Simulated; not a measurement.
# Re(0001) / 5.0 Å / 5 layers Ru(0001) / 5.0 Å / Re(0001) under bias, part 2 of 2

How does Re(0001) / 5.0 Å / 5 layers Ru(0001) / 5.0 Å / Re(0001) conduct as the bias rises, and where does the voltage fall?

unnamed code; plane-wave DFT, PBE, PAW files; density and current solved under bias between two reservoirs (Landauer), atoms on ideal sites; PAW set soft_1.

So far. Step 2 (With a voltage probe of 100 meV): The biased cycles converged, and the potential of a lead differs from one period to the next by at most 106 meV, more than the few hundredths of an eV wanted.

### 3. Coherent transport alone

The probe is taken away, which leaves coherent transport: elastic scattering and the film's resonances stay, the loss of phase and energy in the film goes, and states bound in the film are filled by rule, by the side they lie on.

The input, input.yaml:

```yaml
crystal:
  lattice:
    - [2.7608, 0.0, 0.0]
    - [-1.3804, 2.3909229348, 0.0]
    - [0.0, 0.0, 76.8079868042]
  atoms:
    - { symbol: Re, position: [0.3333333333, 0.6666666667, 0.0911363556] }
    - { symbol: Re, position: [0.6666666667, 0.3333333333, 0.1201580771] }
    - { symbol: Re, position: [0.3333333333, 0.6666666667, 0.1491797986] }
    - { symbol: Re, position: [0.6666666667, 0.3333333333, 0.17820152] }
    - { symbol: Re, position: [0.3333333333, 0.6666666667, 0.2072232415] }
    - { symbol: Re, position: [0.6666666667, 0.3333333333, 0.236244963] }
    - { symbol: Re, position: [0.3333333333, 0.6666666667, 0.2652666845] }
    - { symbol: Re, position: [0.6666666667, 0.3333333333, 0.2942884059] }
    - { symbol: Re, position: [0.3333333333, 0.6666666667, 0.3233101274] }
    - { symbol: Re, position: [0.6666666667, 0.3333333333, 0.3523318489] }
    - { symbol: Re, position: [0.3333333333, 0.6666666667, 0.3813535704] }
    - { symbol: Ru, position: [0.6666666667, 0.3333333333, 0.4464509672] }
    - { symbol: Ru, position: [0.3333333333, 0.6666666667, 0.4732254836] }
    - { symbol: Ru, position: [0.6666666667, 0.3333333333, 0.5] }
    - { symbol: Ru, position: [0.3333333333, 0.6666666667, 0.5267745164] }
    - { symbol: Ru, position: [0.6666666667, 0.3333333333, 0.5535490328] }
    - { symbol: Re, position: [0.3333333333, 0.6666666667, 0.6186464296] }
    - { symbol: Re, position: [0.6666666667, 0.3333333333, 0.6476681511] }
    - { symbol: Re, position: [0.3333333333, 0.6666666667, 0.6766898726] }
    - { symbol: Re, position: [0.6666666667, 0.3333333333, 0.7057115941] }
    - { symbol: Re, position: [0.3333333333, 0.6666666667, 0.7347333155] }
    - { symbol: Re, position: [0.6666666667, 0.3333333333, 0.763755037] }
    - { symbol: Re, position: [0.3333333333, 0.6666666667, 0.7927767585] }
    - { symbol: Re, position: [0.6666666667, 0.3333333333, 0.82179848] }
    - { symbol: Re, position: [0.3333333333, 0.6666666667, 0.8508202014] }
    - { symbol: Re, position: [0.6666666667, 0.3333333333, 0.8798419229] }
    - { symbol: Re, position: [0.3333333333, 0.6666666667, 0.9088636444] }
kpoints:
  mp_grid: { grid: [8, 8, 1] }
hamiltonian:
  xc: pbe
  pseudopotentials: { kind: paw, paw: { folder: soft_1 } }
scf:
  occupations: { method: fermi_dirac, width: 0.1 }
  max_iter: 80
output:
  current_voltage:
    leads: [[4, 6], [20, 22]]
    bias: [0.5]
    kmesh: [16, 16]
    de: 0.036
    electrode_ends: [10, 16]
  write_potential: true
  write_density: true
  volumetric_format: npy
```

Run with:

```
$ dft run input.yaml --threads 4 --pin off --max-ram 15360MiB --backend cpu --events-out ev --progress --plain --runs-dir out
```

Numbers of over 12 decimals in the logs are rounded to 6 here.

What it wrote:

```text
[...]
Crystal: 27 atoms, lattice volume = 506.999 Å³
Basis set: ecut = 420 eV, 9899 PW (Γ)
Bands: 246, of which v1, the nominal top of the filled ones, is band 205 counted from 1 (204 counted from 0)
Symmetry: 12 space group operations
[...]
k-points: 10 of 64 (time reversal used)
[...]
SCF iter   1: F=—  HF=-268526.857908 eV  |F-HF|=—  |Δ(HF+E_count)|=         —  Δρ=9.50e-2  dr2=3.58e3  ethr=3.10e-3  ⟨swp⟩=7.3  Hψ=9500  notcnv=0  defer=10
[...]
SCF iter  12: F=-268511.529714 eV  HF=-268511.529714 eV  |F-HF|=2.20e-8  |Δ(HF+E_count)|=   2.46e-8  Δρ=1.32e-6  dr2=3.11e-8  ethr=2.44e-11  ⟨swp⟩=10.1  Hψ=7259  notcnv=0
SCF 1 converged in 12 iterations: F = -268511.529714 eV  dr2 = 3.11e-8
[...]
bias +0 V, iteration  1: dr2 3.33e-1 eV, mean Fermi level 17.4373 eV
bias +0 V, iteration  2: dr2 3.01e-3 eV, mean Fermi level 17.4367 eV
bias +0 V, iteration  3: dr2 1.40e-3 eV, mean Fermi level 17.4376 eV
bias +0 V, iteration  4: dr2 4.51e-5 eV, mean Fermi level 17.4381 eV
bias +0 V, iteration  5: dr2 4.69e-6 eV, mean Fermi level 17.4385 eV
bias +0 V, iteration  6: dr2 2.96e-7 eV, mean Fermi level 17.4386 eV
bias +0 V, iteration  7: dr2 2.62e-8 eV, mean Fermi level 17.4387 eV
bias +0.5 V, iteration  1: dr2 8.35e2 eV, mean Fermi level 17.4503 eV
bias +0.5 V, iteration  2: dr2 1.48e2 eV, mean Fermi level 17.4385 eV
bias +0.5 V, iteration  3: dr2 2.60e0 eV, mean Fermi level 17.4480 eV
bias +0.5 V, iteration  4: dr2 3.36e-1 eV, mean Fermi level 17.4465 eV
bias +0.5 V, iteration  5: dr2 3.32e-2 eV, mean Fermi level 17.4446 eV
bias +0.5 V, iteration  6: dr2 2.27e-2 eV, mean Fermi level 17.4444 eV
bias +0.5 V, iteration  7: dr2 1.22e-2 eV, mean Fermi level 17.4451 eV
bias +0.5 V, iteration  8: dr2 1.16e-3 eV, mean Fermi level 17.4449 eV
bias +0.5 V, iteration  9: dr2 4.73e-4 eV, mean Fermi level 17.4447 eV
bias +0.5 V, iteration 10: dr2 1.23e-5 eV, mean Fermi level 17.4447 eV
bias +0.5 V, iteration 11: dr2 2.70e-6 eV, mean Fermi level 17.4447 eV
bias +0.5 V, iteration 12: dr2 2.75e-7 eV, mean Fermi level 17.4447 eV
bias +0.5 V, iteration 13: dr2 2.10e-7 eV, mean Fermi level 17.4447 eV
bias +0.5 V, iteration 14: dr2 1.22e-8 eV, mean Fermi level 17.4447 eV
transmission: 198 of 1980 steps passed
transmission: 396 of 1980 steps passed
[...]
transmission: 1980 of 1980 steps passed
SCF converged after 12 iterations
Free energy (F): -268511.529714 eV
[...]
Internal energy: -268510.643093 eV  (E = F + TS)
E sigma→0 (E₀):  -268511.086403 eV
Entropy (-TS):   -0.886622 eV (-32.838 meV/atom)
Fermi energy:    17.431918 eV
[...]
--- Band table (eV; the first three rows and the last of 10) ---
  k-point 0: bands = [... 201 lower, 16.3595, 16.3595, 16.4636, 16.5035, 16.5035, 16.5035, 16.5035, 16.6281, ... 37 higher]
  k-point 1: bands = [... 201 lower, 16.4827, 16.4960, 16.4960, 16.5314, 16.6068, 16.6533, 16.6533, 16.6537, ... 37 higher]
  k-point 2: bands = [... 201 lower, 16.8253, 17.0037, 17.0375, 17.0375, 17.1397, 17.2791, 17.3156, 17.3156, ... 37 higher]
  k-point 9: bands = [... 201 lower, 17.3814, 17.3814, 17.5850, 17.5850, 17.9645, 17.9645, 18.0827, 18.1104, ... 37 higher]
--- Current–voltage curve ---
[...]
electrodes : end at 29.29 and 47.52 Å
  density    : 350 bands, filled at a thermal energy of 1.000e-1 eV; current at 300 K
[...]
At 0 V the conductance is 3.8784e-6 S, 5.8756e13 S/m².
  At 0.5 V, more electrons lie in bound states, which couple to no lead and are filled by their side, than have moved since 0 V: before a thin film that holds them the field can be low. See output.current_voltage.electrode_ends.
```

It took 10 min on 4 threads of Arm Neoverse V1, shared host; peak memory 4.2 GiB; 37 min of CPU time.

Numbers from this step:

| Quantity | Value |
| --- | --- |
| conductance at 0 V | 5.88e13 S/m² |
| conductance at 0 V per cell | 0.05006 G₀ |
| current at 0.5 V | 1.21e-6 A |
| voltage drop at 0.5 V | 0.4808 V |
| I/V at the lowest positive bias, per cell | 0.03124 G₀ |

Cell area 6.601 Å². Table of current through one cell, I by bias:

```tsv
bias (V)	current through one cell, I (μA)
0.000	0
0.500	1.21
```

Curves for up to five of the biases; the window between the two Fermi levels is ±V/2. The transmission per spin, zone mean by energy, zero at the mean Fermi level; read off at these points:

```tsv
energy (eV)	0 V	0.5 V
-0.540	-	0.0899
-0.504	-	0.0358
-0.468	-	0.0307
-0.432	-	0.0331
-0.396	-	0.0413
-0.360	-	0.0296
-0.324	-	0.0660
-0.288	0.0640	0.0352
-0.252	0.0659	0.0272
-0.216	0.0644	0.0965
-0.180	0.0573	0.0444
-0.144	0.0506	0.0230
-0.108	0.0269	0.0166
-0.072	0.0449	0.0193
-0.036	0.0420	0.0179
0.000	0.0685	0.0152
0.036	0.0483	0.0235
0.072	0.0204	0.0251
0.108	0.0196	0.0296
0.144	0.0462	0.0185
0.180	0.0259	0.0325
0.216	0.0482	0.0225
0.252	0.0521	0.0646
0.288	0.0596	0.0886
0.324	-	0.0475
0.360	-	0.0492
0.396	-	0.0545
0.432	-	0.0361
0.468	-	0.0208
0.504	-	0.0276
0.540	-	0.0377
```

Open channels of the leads at 0 V, zone mean against energy, zero at the Fermi level:

```tsv
energy (eV)	channels left	channels right
-0.288	1.40	1.40
-0.252	1.38	1.38
-0.216	1.47	1.47
-0.180	1.42	1.42
-0.144	1.45	1.45
-0.108	1.33	1.33
-0.072	1.26	1.26
-0.036	1.26	1.26
0.000	1.23	1.23
0.036	1.28	1.28
0.072	1.30	1.30
0.108	1.21	1.21
0.144	1.21	1.21
0.180	1.21	1.21
0.216	1.22	1.22
0.252	1.29	1.29
0.288	1.29	1.29
```

Hartree potential energy less that at 0 V, planar mean, 0.5 V against z:

```tsv
z (Å)	Hartree potential energy less that at 0 V, planar mean, 0.5 V (eV)
0.0	0.00464
2.5	0.126
5.0	0.239
7.5	0.256
10.0	0.256
12.5	0.255
15.0	0.254
17.5	0.250
20.0	0.250
22.5	0.243
25.0	0.245
27.5	0.239
30.0	0.229
32.5	0.0524
35.0	0.00909
37.5	0.0103
40.0	-0.0150
42.5	-0.0820
45.0	-0.161
47.5	-0.236
50.0	-0.230
52.5	-0.235
55.0	-0.233
57.5	-0.238
60.0	-0.239
62.5	-0.243
65.0	-0.244
67.5	-0.244
70.0	-0.244
72.5	-0.201
75.0	-0.0832
```

The conductance at 0 V is 5.9e13 S/m², 8.4 % over the 5.4e13 S/m² of the last finished run.

### 4. Outcome

```yaml
conductance_at_0_v_with_the_probe: 5.4e13 S/m²
current_density_at_0p5_v_with_the_probe: 2.45e13 A/m²
voltage_drop_at_0p5_v_with_the_probe: 0.471 V
```

In words: With the voltage probe the junction passes 2.5e13 A/m² at 0.5 V and has a conductance of 5.4e13 S/m² at 0 V. With 0.046 G0 per surface cell the junction is in the tunnelling regime. 94.3 % of the bias falls between the cuts in the two leads at 0.5 V, the rest at the reservoirs. The leads' potential fails to repeat by up to 106 meV, more than the few hundredths of an eV wanted. On every other k-point the current with the probe differs by up to 13 % (at 0.5 V), so the mesh isn't converged. On every other k-point the current without the probe differs by up to 29 % (at 0.5 V), so the mesh isn't converged. With the voltage probe the current at 0.5 V is 1.34 times that of coherent transport alone; a probe lets electrons enter the film and leave at another wavevector and energy, and it also changes the film's filling under bias. Spin-orbit coupling is left out, which matters for Re. Ru(0001) is stretched by 2.0 % in plane to fit Re(0001), at its own atomic volume.

[Logs are printed without paths, hosts, clocks, repeated set-up lines and the standing remarks that a program may print on its own settings, such as how far it seeks lower states.]

[Hosts, paths, dates, database ids (printed as entryN), source tags and the programs' standing remarks are cut or masked in the printed files.]
